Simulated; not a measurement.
# AlAs monolayer under biaxial strain in the plane of the sheet

Aim: how do the optical modes of AlAs monolayer shift and split under this strain?

Method: DFT PBEsol, scalar-relativistic, plane waves, PAW; PAW set soft_1.

## Step 1: Starting point

The cell holds 2 atoms: 1 Al and 1 As. Its edges and angles: a = 4.070 Å, b = 4.070 Å, c = 24.700 Å, α = 90.0°, β = 90.0°, γ = 120.0°. Vacuum lies along c. The height across the vacuum is the one that the program set for its solve, not the one typed.

Coordinates:

```cif
data_structure
_symmetry_space_group_name_H-M 'P 1'
_symmetry_Int_Tables_number 1
_cell_length_a 4.0700
_cell_length_b 4.0700
_cell_length_c 24.7000
_cell_angle_alpha 90.000
_cell_angle_beta 90.000
_cell_angle_gamma 120.000
_cell_volume 354.34
loop_
_atom_site_label
_atom_site_type_symbol
_atom_site_fract_x
_atom_site_fract_y
_atom_site_fract_z
_atom_site_occupancy
Al1 Al 0.33333 0.66667 0.41397 1
As2 As 0.66667 0.33333 0.39575 1
```

## Step 2: Relaxation

Harmonic phonons are second derivatives at a point where the forces vanish, and they are wanted at zero stress, so atoms and cell are relaxed first. The program lengthens the typed cell of 20.0 Å along the normal to 24.7 Å, as its cut-off of the electrostatics needs, and moves no atom.

Input file input.yaml:

```yaml
crystal:
  lattice:
    - [4.07, 0.0, 0.0]
    - [-2.035, 3.52472, 0.0]
    - [0.0, 0.0, 20.0]
  atoms:
    - { symbol: Al, position: [0.333333, 0.666667, 0.51125] }
    - { symbol: As, position: [0.666667, 0.333333, 0.48875] }
  periodic: [true, true, false]
kpoints:
  mp_grid: { grid: [9, 9, 1] }
hamiltonian:
  xc: pbesol
  pseudopotentials: { kind: paw, paw: { folder: soft_1 }, xc_functional: pbe }
scf:
  occupations: { method: gaussian, width: 0.02 }
output:
  forces: true
  stress: true
  eigenvalues: true
  write_density: true
  write_potential: true
  elf: true
  volumetric_format: npy
relax:
  adjacent_minimum: "off"
  f_tol: 0.005
  max_steps: 80
  cell: { stress_2d_tol: 0.02 }
```

Run with:

```console
dft run input.yaml --threads 4 --pin off --max-ram 16384MiB --backend cpu --events-out ev --progress --plain --runs-dir out
```

Numbers of over 12 decimals in the logs are rounded to 6 here.

Log:

```text
Warning: crystal.periodic: the lattice vector that does not repeat stood 0.000° off the slab's normal, 20.000 Å along it as the deck builds it. The run solves the slab on a vector along the normal, 24.700 Å long, with every atom where it was (on the deck's vector they left 19.55 Å outside them, and the widest stretch free of ions among them is 0.45 Å). A fractional position that the run reports is one of the run's ce [...]
Warning: the atoms were moved onto the symmetric positions of the space group found under crystal.symmetry.tolerance 1.0e-5 (fractional; no operation is sought that the atoms, as they stand in a round, miss by more than twice it, and no atom is moved by as much as it), and the run uses the moved positions. Before a round's move an operation carried an atom to 4.07e-6 Å from where it should land, the largest such dist [...]
crystal.periodic: the lattice vector that does not repeat stood 0.000° off the slab's normal, 20.000 Å along it as the deck builds it. The run solves the slab on a vector along the normal, 24.700 Å long, with every atom where it was (on the deck's vector they left 19.55 Å outside them, and the widest stretch free of ions among them is 0.45 Å). A fractional position that the run reports is one of the run's cell, which [...]
Engine: dft, aarch64-unknown-linux-gnu
Pseudopotentials: kind: paw
Pseudopotential: Al, paw, valence charge 3, recommended cutoff 420 eV (normal), soft_1/Al.paw
Pseudopotential: As, paw, valence charge 15, recommended cutoff 420 eV (normal), soft_1/As.paw
Functional definition: PBEsol
  exchange = pbesol_x
  correlation = pbesol_c
Crystal: 2 atoms, lattice volume = 354.337 Å³
Basis set: ecut = 420 eV, 6887 PW (Γ), exchange–correlation on 60×60×360 points (8 copies of the dense FFT grid, shifted against one another)
Bands: 13, of which v1, the nominal top of the filled ones, is band 9 counted from 1 (8 counted from 0)
Symmetry: 6 space group operations
Space group: P3m1 (ITA 156), of the structure as read, at distance tolerance 7.1e-5 Å
k-points: 12 of 81 (time reversal used)
Non-local potential: Al, projectors of the file, l = 0: 2, l = 1: 2, l = 2: 1
Non-local potential: As, projectors of the file, l = 0: 2, l = 1: 2, l = 2: 3, l = 3: 1
PAW form: soft (Blöchl's): semilocal exchange-correlation on the pseudo side does not see the compensation charge
PAW frozen core: Al, regenerated for the run's functional, and the local potential with it (the file was generated under x = pbe(κ = 0.804, μ = 0.219515), c = pbe(β = 0.066725))
PAW frozen core: As, regenerated for the run's functional, and the local potential with it (the file was generated under x = pbe(κ = 0.804, μ = 0.219515), c = pbe(β = 0.066725))
PAW one-centre angular grid: Al, 110 points (default); XC on 64 Gauss nodes
PAW one-centre angular grid: As, 590 points (default); XC on 64 Gauss nodes
Initial density: superposition of atomic densities (neutral atoms: chi_scale 0, normalization atom)
Initial wavefunctions: pseudopotential atomic-orbital guess
Functional: x = pbesol(κ = 0.804, μ = 0.123457), c = pbesol(β = 0.046)
SCF iter   1: F=—  HF=-5337.796648 eV  |F-HF|=—  |Δ(HF+E_count)|=         —  Δρ=1.55e-2  dr2=1.76e0  ethr=3.10e-3  ⟨swp⟩=10.8  Hψ=1405  notcnv=0
preconditioner: auto → none  [insulator: Δε(μ)=1.896 eV  Ē_g=9.265 eV  σ=0.020 eV  W_gap=1.00  n_scr=12 (ndim 8)  ℏωp=5.6 eV  f_vac=0.772  D(μ)=0.00/eV (n_scr^D=0)  ε∞_Penn≈1.4]
SCF iter   2: F=—  HF=-5337.457643 eV  |F-HF|=—  |Δ(HF+E_count)|=   3.39e-1  Δρ=7.57e-3  dr2=8.38e-1  ethr=3.10e-3  ⟨swp⟩=4.2  Hψ=435  notcnv=0
SCF iter   3: F=—  HF=-5337.343526 eV  |F-HF|=—  |Δ(HF+E_count)|=   1.14e-1  Δρ=4.66e-3  dr2=2.84e-1  ethr=3.10e-3  ⟨swp⟩=4.0  Hψ=557  notcnv=0
SCF iter   4: F=—  HF=-5337.294012 eV  |F-HF|=—  |Δ(HF+E_count)|=   4.95e-2  Δρ=2.31e-3  dr2=4.35e-2  ethr=1.58e-3  ⟨swp⟩=3.3  Hψ=286  notcnv=0
SCF iter   5: F=—  HF=-5337.285096 eV  |F-HF|=—  |Δ(HF+E_count)|=   8.92e-3  Δρ=5.80e-4  dr2=1.74e-3  ethr=2.42e-4  ⟨swp⟩=3.3  Hψ=299  notcnv=0
SCF iter   6: F=—  HF=-5337.284750 eV  |F-HF|=—  |Δ(HF+E_count)|=   3.46e-4  Δρ=1.10e-4  dr2=7.78e-5  ethr=9.68e-6  ⟨swp⟩=2.5  Hψ=262  notcnv=0
SCF iter   7: F=—  HF=-5337.284750 eV  |F-HF|=—  |Δ(HF+E_count)|=   1.12e-8  Δρ=2.81e-5  dr2=3.31e-6  ethr=4.32e-7  ⟨swp⟩=2.6  Hψ=227  notcnv=0
SCF iter   8: F=-5337.284750 eV  HF=-5337.284750 eV  |F-HF|=6.79e-9  |Δ(HF+E_count)|=   3.41e-7  Δρ=3.67e-6  dr2=5.13e-8  ethr=5.56e-10  ⟨swp⟩=15.3  Hψ=1656  notcnv=0
SCF 1 converged in 8 iterations: F = -5337.284750 eV  dr2 = 5.13e-8
  greatest PAW one-centre occupation: 0.999 electrons in one spin orbital (limit 2), on the As atom at site 1 (counted from 0), in its partial waves of l = 2
relax step   1: F+E_penalty+E_count = -5337.28474964 eV  Δ(F+E_penalty+E_count) = +0.000e0 eV  max|allowed force component| = 8.880e-2 eV/Å  Δτ_max = 0.0000 Å  P = -0.964 N/m  Ω = 354.337 Å³  fix = [c, alpha, beta]  reactions: c -0.000 N/m  (8 SCF iters, dr2 threshold 1.00e-7 eV, accepted)
Crystal: 2 atoms, lattice volume = 349.597 Å³
Basis set: ecut = 420 eV, 6827 PW (Γ), exchange–correlation on 60×60×360 points (8 copies of the dense FFT grid, shifted against one another)
Initial density: handed on by an earlier stage of this run
Initial wavefunctions: those handed on with the density
iter 1 solved again at ethr=5.89e-6 eV; its pass at ethr=3.10e-3 eV (dr2=1.06e-3 eV) is discarded
SCF iter   1: F=—  HF=-5337.293755 eV  |F-HF|=—  |Δ(HF+E_count)|=         —  Δρ=3.78e-4  dr2=1.09e-3  ethr=5.89e-6  ⟨swp⟩=2.8  Hψ=1304  notcnv=0
preconditioner: auto → none  [insulator: Δε(μ)=1.737 eV  Ē_g=8.705 eV  σ=0.020 eV  W_gap=1.00  n_scr=12 (ndim 8)  ℏωp=5.6 eV  f_vac=0.791  D(μ)=0.00/eV (n_scr^D=0)  ε∞_Penn≈1.4]
SCF iter   2: F=—  HF=-5337.293410 eV  |F-HF|=—  |Δ(HF+E_count)|=   3.46e-4  Δρ=1.52e-4  dr2=2.95e-4  ethr=5.89e-6  ⟨swp⟩=2.8  Hψ=270  notcnv=0
SCF iter   3: F=—  HF=-5337.293390 eV  |F-HF|=—  |Δ(HF+E_count)|=   1.93e-5  Δρ=1.09e-4  dr2=2.92e-4  ethr=1.64e-6  ⟨swp⟩=2.9  Hψ=284  notcnv=0
SCF iter   4: F=—  HF=-5337.293334 eV  |F-HF|=—  |Δ(HF+E_count)|=   5.60e-5  Δρ=2.91e-5  dr2=3.06e-6  ethr=1.62e-6  ⟨swp⟩=2.1  Hψ=191  notcnv=0
SCF iter   5: F=—  HF=-5337.293340 eV  |F-HF|=—  |Δ(HF+E_count)|=   5.38e-6  Δρ=8.32e-6  dr2=2.46e-7  ethr=1.70e-8  ⟨swp⟩=3.2  Hψ=251  notcnv=0
SCF iter   6: F=-5337.293340 eV  HF=-5337.293340 eV  |F-HF|=1.23e-9  |Δ(HF+E_count)|=   2.83e-8  Δρ=1.36e-6  dr2=6.24e-9  ethr=1.11e-9  ⟨swp⟩=15.6  Hψ=1423  notcnv=0
SCF 2 converged in 6 iterations: F = -5337.293340 eV  dr2 = 6.24e-9
relax step   2: F+E_penalty+E_count = -5337.29333974 eV  Δ(F+E_penalty+E_count) = -8.590e-3 eV  max|allowed force component| = 4.598e-2 eV/Å  Δτ_max = 0.0020 Å  P = -0.404 N/m  Ω = 349.597 Å³  energy of the carried Pulay correction = +7.052e-5 eV  fix = [c, alpha, beta]  reactions: c -0.000 N/m  (6 SCF iters, dr2 threshold 2.00e-7 eV, accepted)
Crystal: 2 atoms, lattice volume = 346.336 Å³
Basis set: ecut = 420 eV, 6815 PW (Γ), exchange–correlation on 60×60×360 points (8 copies of the dense FFT grid, shifted against one another)
iter 1 solved again at ethr=2.88e-6 eV; its pass at ethr=3.10e-3 eV (dr2=5.19e-4 eV) is discarded
SCF iter   1: F=—  HF=-5337.295361 eV  |F-HF|=—  |Δ(HF+E_count)|=         —  Δρ=2.79e-4  dr2=5.23e-4  ethr=2.88e-6  ⟨swp⟩=2.9  Hψ=1288  notcnv=0
preconditioner: auto → none  [insulator: Δε(μ)=1.820 eV  Ē_g=8.750 eV  σ=0.020 eV  W_gap=1.00  n_scr=12 (ndim 8)  ℏωp=5.6 eV  f_vac=0.792  D(μ)=0.00/eV (n_scr^D=0)  ε∞_Penn≈1.4]
SCF iter   2: F=—  HF=-5337.295182 eV  |F-HF|=—  |Δ(HF+E_count)|=   1.79e-4  Δρ=1.02e-4  dr2=8.00e-5  ethr=2.88e-6  ⟨swp⟩=2.8  Hψ=244  notcnv=0
SCF iter   3: F=—  HF=-5337.295185 eV  |F-HF|=—  |Δ(HF+E_count)|=   3.74e-6  Δρ=6.96e-5  dr2=1.13e-4  ethr=4.44e-7  ⟨swp⟩=3.5  Hψ=302  notcnv=0
SCF iter   4: F=—  HF=-5337.295164 eV  |F-HF|=—  |Δ(HF+E_count)|=   2.09e-5  Δρ=1.93e-5  dr2=5.33e-6  ethr=4.44e-7  ⟨swp⟩=2.0  Hψ=185  notcnv=0
SCF iter   5: F=-5337.295163 eV  HF=-5337.295163 eV  |F-HF|=4.92e-9  |Δ(HF+E_count)|=   1.11e-6  Δρ=5.69e-6  dr2=1.06e-7  ethr=1.11e-9  ⟨swp⟩=14.3  Hψ=1588  notcnv=0
SCF 3 converged in 5 iterations: F = -5337.295163 eV  dr2 = 1.06e-7
relax step   3: F+E_penalty+E_count = -5337.29516339 eV  Δ(F+E_penalty+E_count) = -1.824e-3 eV  max|allowed force component| = 7.090e-3 eV/Å  Δτ_max = 0.0039 Å  P = +0.030 N/m  Ω = 346.336 Å³  energy of the carried Pulay correction = +1.196e-4 eV  fix = [c, alpha, beta]  reactions: c +0.000 N/m  (5 SCF iters, dr2 threshold 2.00e-7 eV, accepted)
[...]
relax step   4: F+E_penalty+E_count = -5337.29518883 eV  Δ(F+E_penalty+E_count) = -2.545e-5 eV  max|allowed force component| = 5.959e-3 eV/Å  Δτ_max = 0.0014 Å  P = +0.005 N/m  Ω = 346.603 Å³  energy of the carried Pulay correction = +1.156e-4 eV  fix = [c, alpha, beta]  reactions: c +0.000 N/m  (6 SCF iters, dr2 threshold 3.14e-9 eV, accepted)
[...]
relax step   5: F+E_penalty+E_count = -5337.29520569 eV  Δ(F+E_penalty+E_count) = -1.685e-5 eV  max|allowed force component| = 3.135e-4 eV/Å  Δτ_max = 0.0029 Å  P = +0.001 N/m  Ω = 346.789 Å³  energy of the carried Pulay correction = +1.128e-4 eV  fix = [c, alpha, beta]  reactions: c +0.000 N/m  (6 SCF iters, dr2 threshold 2.22e-9 eV, accepted)
Basis set: ecut = 420 eV, 6827 PW (Γ), exchange–correlation on 54×54×360 points (8 copies of the dense FFT grid, shifted against one another)
Initial wavefunctions: pseudopotential atomic-orbital guess (no wavefunctions were taken with the density)
iter 1 solved again at ethr=8.50e-7 eV; its pass at ethr=3.10e-3 eV (dr2=1.53e-4 eV) is discarded
SCF iter   1: F=—  HF=-5337.295116 eV  |F-HF|=—  |Δ(HF+E_count)|=         —  Δρ=5.37e-6  dr2=2.40e-8  ethr=8.50e-7  ⟨swp⟩=5.1  Hψ=1970  notcnv=0
eigensolver tolerance schedule: the retry pair's looser diagonalisation over-reported the residual by 6371.67 of it (diagonalisation noise at an unbounded share of the residual, at the tolerance the schedule requests for it); recorded, not acted on — ethr = c·dr2/N_el stays at c = 1.0e-1
preconditioner: auto → none  [insulator: Δε(μ)=1.803 eV  Ē_g=8.739 eV  σ=0.020 eV  W_gap=1.00  n_scr=12 (ndim 8)  ℏωp=5.6 eV  f_vac=0.792  D(μ)=0.00/eV (n_scr^D=0)  ε∞_Penn≈1.4]
SCF iter   2: F=—  HF=-5337.295107 eV  |F-HF|=—  |Δ(HF+E_count)|=   8.93e-6  Δρ=2.48e-6  dr2=1.88e-8  ethr=1.33e-10  ⟨swp⟩=4.4  Hψ=418  notcnv=0
SCF iter   3: F=—  HF=-5337.295107 eV  |F-HF|=—  |Δ(HF+E_count)|=   1.41e-8  Δρ=1.53e-6  dr2=3.58e-8  ethr=1.05e-10  ⟨swp⟩=2.8  Hψ=243  notcnv=0
SCF iter   4: F=—  HF=-5337.295107 eV  |F-HF|=—  |Δ(HF+E_count)|=   4.49e-9  Δρ=5.06e-7  dr2=2.09e-10  ethr=1.05e-10  ⟨swp⟩=2.1  Hψ=184  notcnv=0
SCF iter   5: F=—  HF=-5337.295107 eV  |F-HF|=—  |Δ(HF+E_count)|=  4.73e-10  Δρ=1.57e-7  dr2=2.04e-11  ethr=1.16e-12  ⟨swp⟩=3.8  Hψ=313  notcnv=0
SCF iter   6: F=-5337.295107 eV  HF=-5337.295107 eV  |F-HF|=2.73e-12  |Δ(HF+E_count)|=  7.00e-11  Δρ=1.86e-8  dr2=4.76e-13  ethr=1.00e-12  ⟨swp⟩=9.0  Hψ=1039  notcnv=0
SCF 6 converged in 6 iterations: F = -5337.295107 eV  dr2 = 4.76e-13
relax step   6: F+E_penalty+E_count = -5337.29510713 eV  Δ(F+E_penalty+E_count) = +9.855e-5 eV  max|allowed force component| = 3.082e-4 eV/Å  Δτ_max = 0.0000 Å  P = +0.000 N/m  Ω = 346.789 Å³  fix = [c, alpha, beta]  reactions: c +0.000 N/m  stress off target by 2.05e-4 N/m on what of the cell is left free  SCF on the basis re-selected at this cell (its energy is not comparable with the rows above)  (6 SCF iters)
basis re-selected at this cell: Δ(F+E_penalty+E_count) = +9.855e-5 eV, ΔP = -0.001 N/m vs the last step (what re-selecting the basis moved, of the pressure what is left beyond the Pulay correction that the steps carried, after the strain that the cell walked since its last selection, with what the two solves' SCF thresholds leave and, on support functions, any second-order correction that the steps lacked; it is no measure of the basis error at this ecutwfc). The dense FFT grid was sized anew with the basis: this SCF ran on 27×27×180 points, the steps before it on 30×30×180, so part of this shift can come from that change (see relax.cell in the input reference). [rest of the remark cut]
WARN: The input density's exchange-correlation potential varies sharply where the density is thin. Do not read a vacuum level from v_tot or v_xc, or from such a field of the output density. On a cell that repeats whose density bears no net charge and no dipole along the vacuum's axis use v_es (v_loc + v_h of the components); under efield.dipole_correction with no amplitude use v_es + v_field, which holds any external [...]
SCF converged after 6 iterations
Free energy (F): -5337.295107 eV
Harris-Foulkes:  -5337.295107 eV  (|F-HF|=2.73e-12)
Internal energy: -5337.295107 eV  (E = F + TS)
E sigma→0 (E₀):  -5337.295107 eV
Fermi energy:    -4.359620 eV
--- Per-component energies (eV) ---
  E_band       = -470.654209
  E_kinetic    = 118.793065
  E_local      = -13922.046090  (includes V_loc(G=0)·N_el)
  E_nonlocal   = -381.603645
  E_hartree    = 6966.031593
  E_xc         = -105.831254
  E_vxc        = -100.979484  (∫ρ·V_xc dr)
  E_paw        = -2427.973307  (= ΣΔE_a)
  E_vpaw       = -116.881250  (= ΣTr[D̂ρ^β])
  E_aug_tail   = -0.000009  (compensation charges beyond the density's cutoff)
  E_ewald      = 4414.348970
  E_core_change = 0.985569  (= ΣΔE_core)
  E_smearing   = -0.000000  (= −TS)
  E_closure    = -0.000000  (closes the sum)
  Σ components = -5337.295107   (vs F -5337.295107, Δ=0.00e0)
--- Forces (eV/Å), atoms counted from 1 ---
  atom   1  Al     0.00000000    -0.00000000    -0.00030806
  atom   2  As     0.00000000     0.00000000     0.00030833
  max |Σ_I F_I| component: 2.75e-7 eV/Å
--- 2D stress c σ (N/m, compression-positive) ---
        0.000205      -0.000000       0.000000
        0.000000       0.000205       0.000000
        0.000000       0.000000       0.000000
  P = ½ c Tr σ = 0.0002 N/m
--- Band table (eV; the first three rows and the last of 12) ---
  k-point 0: bands = [... 5 lower, -16.2088, -7.3348, -5.8214, -5.8214, -3.4582, -1.4277, -0.5077, -0.5077]
  k-point 1: bands = [... 5 lower, -16.1087, -7.3131, -6.6428, -5.9954, -2.7894, -1.2739 (-1.2741°), -0.5893, -0.0731]
  k-point 2: bands = [... 5 lower, -15.8278, -8.3149, -6.7420, -6.3660, -2.4651, -1.4475 (-1.4475°), 0.0560, 0.3072]
  k-point 11: bands = [... 5 lower, -14.8927, -10.2137, -8.5507, -5.2612, -3.0730, -0.2593, 1.0946, 1.6809]
  ° read free of the cell's end (the report's vacuum.weakly_bound_levels)
--- Relaxed structure (5 steps of the walk, 5 accepted, 1 SCFs on fresh bases) ---
  F+E_penalty+E_count = -5337.29510713 eV   max|allowed force component| = 3.082e-4 eV/Å   (the final SCF, on the basis selected at the relaxed cell)
  cell:  # Å, volume = 346.7891 Å³
    - [4.026419, -1.612766150529447e-18, 0]
    - [-2.013209, 3.486981, 0]
    - [0, 0, 24.7]
  atoms:
    - { symbol: Al, position: [0.333333, 0.666667, 0.413552] }
    - { symbol: As, position: [0.666667, 0.333333, 0.396164] }
```

The job ended after 13 s (4 threads of Arm Neoverse V1, shared host; peak memory 0.59 GiB).

Relaxation path:

| step | energy less that of the first step (eV) | largest force component (eV/Å) | volume (Å³) |
| --- | --- | --- | --- |
| 1 | 0.0000 | 0.0888 | 354.34 |
| 2 | -0.0086 | 0.0460 | 349.60 |
| 3 | -0.0104 | 0.0071 | 346.34 |
| 4 | -0.0104 | 0.0060 | 346.60 |
| 5 | -0.0105 | 0.0003 | 346.79 |
| 6* | -0.0104 | 0.0003 | 346.79 |

Relaxation steps marked * repeat the geometry before them on a plane-wave basis chosen anew for their cell, so energy and pressure can jump there.

The run keeps the 6 symmetry operations that it works with, so distortions that break them were not tested.

| cell as run | before | after | change |
| --- | --- | --- | --- |
| a (Å) | 4.070 | 4.026 | -1.1 % |
| b (Å) | 4.070 | 4.026 | -1.1 % |

The atoms that moved most (Å, along periodic axes as changes of fractional coordinates times the final cell, across vacuum about the mean position):

| atom | dx | dy | dz | length |
| --- | --- | --- | --- | --- |
| Al1 | 0.000 | 0.000 | -0.010 | 0.010 |
| As2 | 0.000 | 0.000 | 0.010 | 0.010 |

The relaxed structure:

```
Al As
1.0
     4.02642    0.00000    0.00000
    -2.01321    3.48698    0.00000
     0.00000    0.00000   24.70000
Al As
1 1
Direct
  0.33333 0.66667 0.41355
  0.66667 0.33333 0.39616
```

Numbers from this step:

```
gap on the k-mesh : 1.803 eV
area per atom     : 7.02 Å²
```

Valence density in the ac plane at fractional y = 0.333, with atoms of As within 0.2 Å of it. It is the smooth field of the valence electrons, not physical close to the nuclei.

Ten steps, logarithmic in the rise over the least value, from '0' (0 e/Å³) to '9' (23 e/Å³), each cell a mean:
```
00000000000000
00000000000000
00000000000000
00000000000000
00000000000000
00000000000000
00000000000000
00000000000000
00000000000000
00000000000000
00000000000000
00000000000000
00000000000000
10001112343211
11001124899622
00000011222110
00000000000000
00000000000000
00000000000000
00000000000000
00000000000000
00000000000000
00000000000000
00000000000000
```
Columns run along a (4.0 Å), rows up along c (24.7 Å). Atoms in or near the plane, at fractional coordinates: As at (0.67, 0.40).

ELF in the ac plane at fractional y = 0.333, with atoms of As within 0.2 Å of it. It is the smooth field of the valence electrons, not physical close to the nuclei.

Ten even steps from '0' (0.00) to '9' (0.76), each cell a mean:
```
00000000000000
00000000000000
00000000000000
00000000000000
00000000000000
00000000000000
00000000000000
00000000000000
00000000000000
00000000000000
00000000000000
00000011111110
32223456666654
86458998777899
86348997322589
52114799999998
00000135666542
00000000000000
00000000000000
00000000000000
00000000000000
00000000000000
00000000000000
00000000000000
```
Columns run along a (4.0 Å), rows up along c (24.7 Å). Atoms in or near the plane, at fractional coordinates: As at (0.67, 0.40).

Electrostatic potential energy in the ac plane at fractional y = 0.333, with atoms of As within 0.2 Å of it. With pseudopotentials it is smooth inside the atoms' cores, unlike the true potential.

Ten even steps from '0' (-8.7 eV) to '9' (0.4 eV), each cell a mean:
```
99999999999999
99999999999999
99999999999999
99999999999999
99999999999999
99999999999999
99999999999999
99999999999999
99999999999999
99999999999999
99999999999999
98889999999999
88778899999998
54334532222235
44334200687101
88888865333467
99999999999999
99999999999999
99999999999999
99999999999999
99999999999999
99999999999999
99999999999999
99999999999999
```
Columns run along a (4.0 Å; values clipped at the 3rd and 97th percentile), rows up along c (24.7 Å). Atoms in or near the plane, at fractional coordinates: As at (0.67, 0.40).

(Part 1 of 3 ends here.)

[Logs are printed without paths, hosts, clocks, repeated set-up lines and the standing remarks that a program may print on its own settings, such as how far it seeks lower states.]

[Hosts, paths, dates, database ids (printed as entryN), source tags and the programs' standing remarks are cut or masked in the printed files.]
